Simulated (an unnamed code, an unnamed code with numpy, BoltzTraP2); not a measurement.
# Strain and the band edges of LiTlBr2 (invented, CuAu-ordered zincblende type), part 2 of 2

What does a small strain do to the gap and valleys of LiTlBr2 (invented, CuAu-ordered zincblende type)? The cell was relaxed beforehand at this level; its volume lies 8.9 % under that of the starting entry.

unnamed code; DFT PBEsol, scalar-relativistic, plane waves, PAW.

So far. Step 5 (Strained cell: uniform, -0.5 %): The pressure is 0.26 GPa.

### 9. Strained cell: along z, -0.5 %

The same strain reversed: the difference of the two runs gives the linear term.

The cell differs from the one that the last finished run ended in (c 7.126 → 7.056 Å).

input.yaml reads:

```yaml
crystal:
  lattice:
    - [4.4036600177, 0.0, 0.0]
    - [0.0, 4.4036600177, 0.0]
    - [0.0, 0.0, 7.0555459611]
  atoms:
    - { symbol: Li, position: [0.0, 0.0, 0.0] }
    - { symbol: Tl, position: [0.5, 0.5, 0.5] }
    - { symbol: Br, position: [0.0, 0.5, 0.1844585822] }
    - { symbol: Br, position: [0.5, 0.0, 0.8155414178] }
kpoints:
  mp_grid: { grid: [4, 4, 4] }
hamiltonian:
  xc: pbesol
scf:
  occupations: { method: gaussian, width: 0.01 }
  n_extra_bands: 8
output:
  forces: true
  stress: true
  eigenvalues: true
  eigenstates:
    kpoints:
      - [0.5, 0.5, 0.0]
      - [0.0, 0.5, 0.5]
      - [0.5, 0.0, 0.5]
      - [0.0, 0.0, 0.5]
      - [0.5, 0.5, 0.5]
  write_potential: true
  volumetric_format: npy
relax:
  adjacent_minimum: "off"
  f_tol: 0.002
  max_steps: 30
```

Run with:

```
$ dft run input.yaml --threads 2 --pin off --max-ram 5120MiB --backend cpu --events-out ev --progress --plain --runs-dir out
```

Numbers of over 12 decimals in the logs are rounded to 6 here.

What it wrote:

```text
[...]
Crystal: 4 atoms, lattice volume = 136.823 Å³
Basis set: ecut = 420 eV, 2695 PW (Γ), exchange–correlation on 60×60×96 points (8 copies of the dense FFT grid, shifted against one another)
Bands: 23, of which v1, the nominal top of the filled ones, is band 15 counted from 1 (14 counted from 0)
Symmetry: 8 space group operations
[...]
k-point 17: bands = [... 11 lower, -0.2262, -0.2262, -0.1644, 1.8264, 5.3694, 5.3694, 7.4622, 7.9323, ... 4 higher]
--- Relaxed structure (3 steps of the walk, 3 accepted, 0 SCFs on fresh bases) ---
  F+E_penalty+E_count = -16975.88712304 eV   max|allowed force component| = 1.749e-3 eV/Å
  atoms:
    - { symbol: Li, position: [0, 0, 0] }
    - { symbol: Tl, position: [0.5, 0.5, 0.500000] }
    - { symbol: Br, position: [0, 0.5, 0.183783] }
    - { symbol: Br, position: [0.5, 0, 0.816217] }
[key lines of the parts left out:]
SCF converged after 2 iterations
Free energy (F): -16975.887123 eV
Fermi energy:    3.249537 eV
P = ⅓ Tr σ = 0.1056 GPa (1.056 kbar)
```

Run time: 7.2 s. Hardware: 2 threads of Intel Xeon Platinum 8259CL at 2.50GHz (Skylake/Cascade Lake), shared host; peak memory 0.44 GiB.

From the run's Fermi level; bands 1 to 15 are filled. Levels at the listed points:

```
 k1   k2   k3  band 13 (eV)  band 14 (eV)  band 15 (eV)  band 16 (eV)  band 17 (eV)  band 18 (eV)
0.5  0.5    0        -3.359        -3.267        -2.222         1.423         1.423         4.736
  0  0.5  0.5        -2.951         -2.59        -2.452         1.456         3.735         4.088
0.5    0  0.5        -2.951         -2.59        -2.452         1.456         3.735         4.088
  0    0  0.5        -2.619        -2.619        -1.513         1.751         3.688         3.958
0.5  0.5  0.5        -3.476        -3.414        -1.423          2.12          2.12         4.213
```

### 10. Deformation potentials

Levels of different cells share no zero. Differences between bands need none; single edges are taken against the potential at the nuclei and a deep semicore band.

This step: DFT PBEsol, scalar-relativistic, plane waves, PAW (unnamed code with numpy post-processing).

This step gave:

| Item | Value |
| --- | --- |
| modulus for uniform scaling (Voigt) | 16.1 GPa |
| conduction volume potential | 3.37 eV, from the deepest semicore band |
| valence volume potential | 0.803 eV, from the deepest semicore band |
| longitudinal constants | 18.4, 18.4, 24.8 GPa, along x, y and z of the run's Cartesian frame, ions relaxed |
| effective acoustic potentials | 3.7, 2.05 eV, electrons and holes, as the scattering model takes them: the volume part, with a shear part where a uniaxial potential or b and d were obtained; below cubic symmetry the r.m.s. over the strain directions that were run, each counted once |
| bulk modulus | 13.4 GPa |
| volume deformation potential of the gap | 2.567 eV, dE_gap/dlnV |
| pressure coefficient of the gap | -91.6 meV/GPa |

Central differences at +-0.005; hydro per unit volume strain; mean over a degenerate set; potential at the nuclei: smooth potential under a Gaussian of 0.2 Å, mean over atoms; neither reference gives absolute potentials. Deformation, by row:

```
strain        band  point  kx (Å⁻¹)  ky (Å⁻¹)  kz (Å⁻¹)  dE/d(strain), from the electrostatic potential at the nuclei (eV)  the same from the deepest semicore band (eV)  lowest branch less the mean (eV)  highest branch less the mean (eV)
 hydro  conduction      M    -0.713    -0.713         0                                                              1.177                                          3.37                                 0                                  0
 hydro  conduction      R         0    -0.713    -0.443                                                              0.669                                         2.861                                 -                                  -
 hydro  conduction      Z         0         0    -0.443                                                              -0.54                                         1.653                                 -                                  -
 hydro     valence      A    -0.713    -0.713    -0.443                                                              -1.39                                         0.803                                 -                                  -
    xx  conduction      M    -0.713    -0.713         0                                                              1.681                                         4.133                            -2.455                              2.455
    xx  conduction      R         0    -0.713    -0.443                                                              1.659                                         4.112                                 -                                  -
    xx  conduction      R    -0.713         0    -0.443                                                              3.374                                         5.827                                 -                                  -
    xx  conduction      Z         0         0    -0.443                                                              -0.66                                         1.793                                 -                                  -
    xx     valence      A    -0.713    -0.713    -0.443                                                             -0.215                                         2.237                                 -                                  -
    zz  conduction      M    -0.713    -0.713         0                                                              0.298                                         2.083                                 0                                  0
    zz  conduction      R         0    -0.713    -0.443                                                             -2.835                                         -1.05                                 -                                  -
    zz  conduction      Z         0         0    -0.443                                                              -0.27                                         1.515                                 -                                  -
    zz     valence      A    -0.713    -0.713    -0.443                                                             -3.625                                         -1.84                                 -                                  -
```

One per cent more volume, by uniform scaling, moves the gap of 2.87 eV by +26 meV.

### 11. What came out

- modulus for uniform scaling (Voigt): 16.1 GPa
- conduction volume potential: 3.37 eV, from the deepest semicore band
- valence volume potential: 0.803 eV, from the deepest semicore band
- longitudinal constants: 18.4, 18.4, 24.8 GPa, along x, y and z of the run's Cartesian frame, ions relaxed
- effective acoustic potentials: 3.7, 2.05 eV, electrons and holes, as the scattering model takes them: the volume part, with a shear part where a uniaxial potential or b and d were obtained; below cubic symmetry the r.m.s. over the strain directions that were run, each counted once
- bulk modulus: 13.4 GPa
- volume deformation potential of the gap: 2.567 eV, dE_gap/dlnV
- pressure coefficient of the gap: -91.6 meV/GPa

What this shows: The gap changes by 2.57 eV per unit of uniform volume strain, and by -92 meV per GPa of hydrostatic pressure. Uniform shrinking of the cell narrows the gap. Pressure strains the axes unevenly, the soft one most, so the pressure coefficient follows from the strain along each axis and is not the volume potential over the bulk modulus. Differences between bands need no reference. Shifts of a single edge depend on the reference, and neither one used here is absolute. The order of the valleys is fragile: by their volume potentials in PBEsol the R valley drops below the M valley at a volume change of about +3.2 %, while the starting entry lies at +9.7 %, beyond that point. Spin–orbit coupling is left out, which can shift and split bands of the heavier elements. The structure was built on a prototype and is not known to exist; its stability against other structures was not tested. Below cubic symmetry pressure strains the axes unequally, so the pressure coefficient is built from the potentials along the axes and differs from −a/B.

[Launcher and loader lines and one remark on files are left out of these logs.]

[Logs are printed without paths, hosts, clocks, repeated set-up lines and the standing remarks that a program may print on its own settings, such as how far it seeks lower states.]

[Hosts, paths, dates, database ids (printed as entryN), source tags and the programs' standing remarks are cut or masked in the printed files.]
